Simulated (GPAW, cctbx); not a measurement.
# Bonding in CsPbF3 as X-rays see it

Aim: compute the bonding part of the density of CsPbF3, find which reflections carry it, and see how it biases an ordinary refinement.

The structure was built from the perovskite structure type, with a starting volume within about 10 % of a database entry's, and then relaxed; it need not be the stable form. All numbers below are calculated.

## 1. Relax the structure

The density hangs on the geometry, so cell and atoms are relaxed first, with the symmetry held. The cutoff is set higher than for the density because stress converges slowly with plane waves.

Settings: GPAW 26.7.0, PBE, 900 eV, 3×3×3 k-points, Fermi–Dirac width 0.05 eV, BFGS to 0.03 eV/Å.

```text
cell
1.0
     4.894302433    0.000000000    0.000000000
     0.000000000    4.894302433    0.000000000
     0.000000000    0.000000000    4.894302433
Cs Pb F
1 1 3
Direct
0.000000000 0.000000000 0.000000000
0.500000000 0.500000000 0.500000000
0.000000000 0.500000000 0.500000000
0.500000000 0.000000000 0.500000000
0.500000000 0.500000000 0.000000000
```

```console
$ OMP_NUM_THREADS=1 mpirun -n 4 gpaw python run.py > gpaw.log
```

```text
BFGS:    0      -22.701890        0.111894
BFGS:    1      -22.702414        0.106464
BFGS:    2      -22.695877        0.004205
cell  4.8622 4.8622 4.8622  90.00 90.00 90.00
volume 114.945 A^3, largest force 0.000 eV/A, largest stress 0.03 GPa
```

After 2 steps the volume has changed by -2.0 % and the energy by +0.006 eV; the largest stress left is 0.03 GPa. It took 19 s on 4 cores of Intel(R) Xeon(R) Platinum 8488C (Sapphire Rapids) (shared host), peak memory 1.1 GiB.

Relaxed structure: Pm-3m (no. 221), a = 4.8622 Å, b = 4.8622 Å, c = 4.8622 Å, α = 90.00°, β = 90.00°, γ = 90.00°.

| atom | mult. | x | y | z |
| --- | --- | --- | --- | --- |
| Pb1 | 1 | 1/2 | 1/2 | 1/2 |
| Cs1 | 1 | 0 | 0 | 0 |
| F1 | 3 | 0 | 1/2 | 1/2 |

## 2. Density and charge transfer

X-rays see the whole electron density, so the PAW density is rebuilt with its core regions. Subtracting spherical free atoms from the same code cancels the cores and leaves the deformation density Δρ, the part due to bonding.

Settings: PBE, 550 eV, 4×4×4 k-points, Fermi–Dirac width 0.05 eV; primitive cell of 5 atoms.

```console
$ OMP_NUM_THREADS=1 mpirun -n 4 gpaw python run.py > gpaw.log
```

```text
|iter:   1|       0s |  -24.512245 | -0.05 |       |
|iter:   2|       0s |  -23.946463 | -1.44 | -1.12 |
|iter:   3|       1s |  -22.380416 | -0.41 | -1.17 |
...
|iter:   7|       2s |  -22.368900c| -5.59 | -3.14 |
|iter:   8|       3s |  -22.368904c| -6.76 | -3.91 |
|iter:   9|       3s |  -22.368904c| -8.10c| -4.88c|
```

```text
grid (54, 54, 54)  electrons 164.000  moved by bonding 1.178 e
deformation density beyond 0.5 A of the nuclei: max 0.143, min -0.043 e/A^3
atom        x       y       z   Voronoi charge  moment
Pb1    0.5000  0.5000  0.5000      0.375       0.00
Cs2    0.0000  0.0000  0.0000      0.201       0.00
F 3    0.0000  0.5000  0.5000     -0.192       0.00
F 4    0.5000  0.0000  0.5000     -0.192       0.00
F 5    0.5000  0.5000  0.0000     -0.192       0.00
mean inner potential of superposed free atoms 14.340 V
total magnetic moment 0.000 muB
```

Deformation density in a plane through the shortest contact of the Pb atom at the origin, in 0.01 e/Å³ (clipped at ±99); x from -1.6 to 4.0 Å, y from 2.4 down to -2.4 Å:

```text
 -1   1   5   9   .   .  13   3   0  -1  -1  -1  -1  -1   1   6
 -1   0   4  12   .   8   7   2  -1  -1  -1  -1  -1  -1   0   4
 -1  -1   0   4   5   4   2  -1  -1  -1  -1  -1  -1  -1  -1   0
 -1  -3  -3  -2  -2  -2  -3  -3  -2   0   1   1   0  -1  -3  -3
  0  -3  -4  -3   0  -1  -4  -4  -2   3   6   7   4   0  -3  -4
  4  -2  -3   3   .   0   1  -4   1   7   9   .  12   4  -2  -3
  5  -2  -2   5   .   .   6  -3   3  13   .   .   2   5  -2  -1
  4  -2  -3   3   .   0   1  -4   1   7   9   .  12   4  -2  -3
  0  -3  -4  -3   0  -1  -4  -4  -2   3   6   7   4   0  -3  -4
 -1  -3  -3  -2  -2  -2  -3  -3  -2   0   1   1   0  -1  -3  -3
 -1  -1   0   4   5   4   2  -1  -1  -1  -1  -1  -1  -1  -1   0
 -1   0   4  12   .   8   7   2  -1  -1  -1  -1  -1  -1   0   4
 -1   1   5   9   .   .  13   3   0  -1  -1  -1  -1  -1   1   6
```

Atoms in or within 0.15 Å of the plane: Pb (0.0, 0.0), F (2.4, 0.0), F (0.0, 2.4), F (0.0, -2.4) Å. Dots mark points within about 0.45 Å of a nucleus; large values next to them are atomic features.

F gains most (-0.19 e) and Pb loses most (+0.38 e); F is the most electronegative element, but the order of the others doesn't follow electronegativity. Such charges fall far short of formal ones, since overlapping free atoms already put density on their neighbours. Along the shortest contact from the Pb atom at the map's origin, Pb–F at 2.43 Å, Δρ is -0.02 e/Å³ at the midpoint and highest, +0.13, 1.81 Å from Pb (points within 0.5 Å of a nucleus left out): little sits at the middle, as in a polar contact, whose build-up shifts to the more electronegative atom. Point values carry grid noise of about 0.01 e/Å³. The run needed 9 iterations, 8.1 s.

## 3. From the density to structure factors

The Fourier components of Δρ, added to those of the free atoms, give the static X-ray structure factors; the Mott–Bethe relation turns them into the Fourier components V of the potential that fast electrons feel.

```text
static structure factors of the conventional cell: F in electrons, V (Mott-Bethe) in volts
   h  k  l      d  |F| table  |F| free   |F| DFT   change   |V| free  |V| DFT  change %
   0  1  0  4.8622    35.245    35.092    35.225    0.133     0.856    0.731    -14.7
   0  1  1  3.4381   113.990   113.991   113.652   -0.339     6.603    6.763      2.4
   1  1  1  2.8072     4.693     4.780     3.996   -0.784     1.502    1.256    -16.4
   0  2  0  2.4311   132.415   132.277   133.020    0.744     7.476    7.301     -2.3
   0  2  1  2.1744    31.364    31.269    31.535    0.266     0.892    0.842     -5.6
   1  2  1  1.9850   100.146   100.205   100.189   -0.016     4.367    4.369      0.1
   0  2  2  1.7190   116.349   116.286   116.490    0.204     5.622    5.598     -0.4
   1  2  2  1.6207    28.552    28.498    28.583    0.085     0.786    0.777     -1.1
   0  3  0  1.6207    28.552    28.498    28.612    0.114     0.786    0.774     -1.5
   0  3  1  1.5376    91.812    91.833    91.847    0.014     3.409    3.408     -0.0
   1  3  1  1.4660     9.481     9.503     9.504    0.001     0.814    0.814      0.0
   2  2  2  1.4036   105.691   105.643   105.657    0.014     4.584    4.583     -0.0
   0  3  2  1.3485    26.312    26.294    26.313    0.019     0.704    0.702     -0.2
   1  3  2  1.2995    85.777    85.747    85.742   -0.004     2.845    2.845      0.0
```

The largest X-ray change is -0.78 e on 111, 16.4 % of |F|. For electrons V goes as (Z − F)/g², and among components above 0.1 V the largest relative change is this: |V| of 111 moves by -16.4 % (1.50 to 1.26 V) against -16.4 % in |F|. The tabulated Hartree–Fock atoms differ from the free DFT atoms by up to 0.15 e, so the choice of reference atom matters too.

## 4. The functional ladder

The same geometry is run with other functionals, to see whether the bonding signal is larger than the spread between approximations. Free atoms are LDA for LDA and PBE otherwise. Any other changed setting is in the row's label.

| run | ΔF 111 (e) | ΔF 020 (e) | ΔF 011 (e) | q(F) (e) | moved (e) | time |
| --- | --- | --- | --- | --- | --- | --- |
| PBE | -0.784 | +0.744 | -0.339 | -0.192 | 1.178 | 8.1 s |
| LDA | -0.730 | +0.669 | -0.343 | -0.193 | 1.108 | 8.5 s |
| revPBE | -0.818 | +0.786 | -0.331 | -0.190 | 1.234 | 9 s |

At the base's settings ΔF(111) spans -0.818 to -0.730 e, a spread of 11 % of the PBE value; over the three listed reflections the spread is at most 16 %, so sign and size hold across the functionals. Times are from shared hosts.

## 5. Refining ordinary atoms against data with bonding

Routine crystallography fits spherical atoms. To see the bias, intensities are simulated from tabulated atoms plus the DFT change ΔF, so that bonding alone can misfit (5256 reflections of the full sphere, merged to the counts below, to 0.45 Å, 1.5 % proportional noise plus counting noise, assumed isotropic U as listed, Δρ smeared by the mean U) and refined with cctbx over different ranges.

```
                    range  data      R1  GooF  U Pb1 (true 0.0044)  U Cs1 (true 0.0052)  U F1 (true 0.0094)  largest shift (Å)  Δρ max, min (e/Å³)
                 all data   172  0.0022  1.20               0.0044               0.0052              0.0093             0.0000         0.24, -0.19
 low resolution, d > 0.84    36  0.0026  1.85               0.0046               0.0054              0.0089             0.0000         0.13, -0.10
     high order, d < 0.75   123  0.0020  0.93               0.0044               0.0052              0.0094             0.0000         0.13, -0.13
occupancies free, d > 0.7    55  0.0023  1.16               0.0044               0.0052              0.0104             0.0000         0.13, -0.13
```

With all data GooF is 1.20, diluted by the many high-angle data; the misfit shows at low resolution; the top residual peak, near noise level, lies 0.00 Å from F and 2.43 Å from Pb, on the atom. No U is off by more than 3 s.u. at low resolution. Symmetry fixes every coordinate, so the shifts are zero by construction. With Pb1 held at 1 and the scale free, the other occupancies refine to Cs1 1.000(0.001) and F1 1.027(0.004), on sites that are all full: they absorb part of the misfit, and only ratios to the fixed site mean anything.

## 6. Answer

Bonding moves 1.18 e in the primitive cell of CsPbF3 and changes the structure factors of the conventional cell in the table above by at most 0.78 e (111, 16.4 %). The shortest bond, Pb–F, has Δρ = -0.02 e/Å³ at its midpoint, low for a shared bond; with the charge transfer this is a polar contact. At the base's settings ΔF(111) spans -0.818 to -0.730 e, a spread of 11 % of the PBE value; over the three listed reflections the spread is at most 16 %, so sign and size hold across the functionals. With all data GooF is 1.20, diluted by the many high-angle data. Limits: static density, frozen cores, no spin–orbit coupling.

[Outputs are excerpts: Python notices, other lines and further rows are left out; steps that failed or that the build refused (PBEsol, TPSS) are not shown.]

[Logs are printed without paths, hosts, clocks, repeated set-up lines and the standing remarks that a program may print on its own settings, such as how far it seeks lower states.]
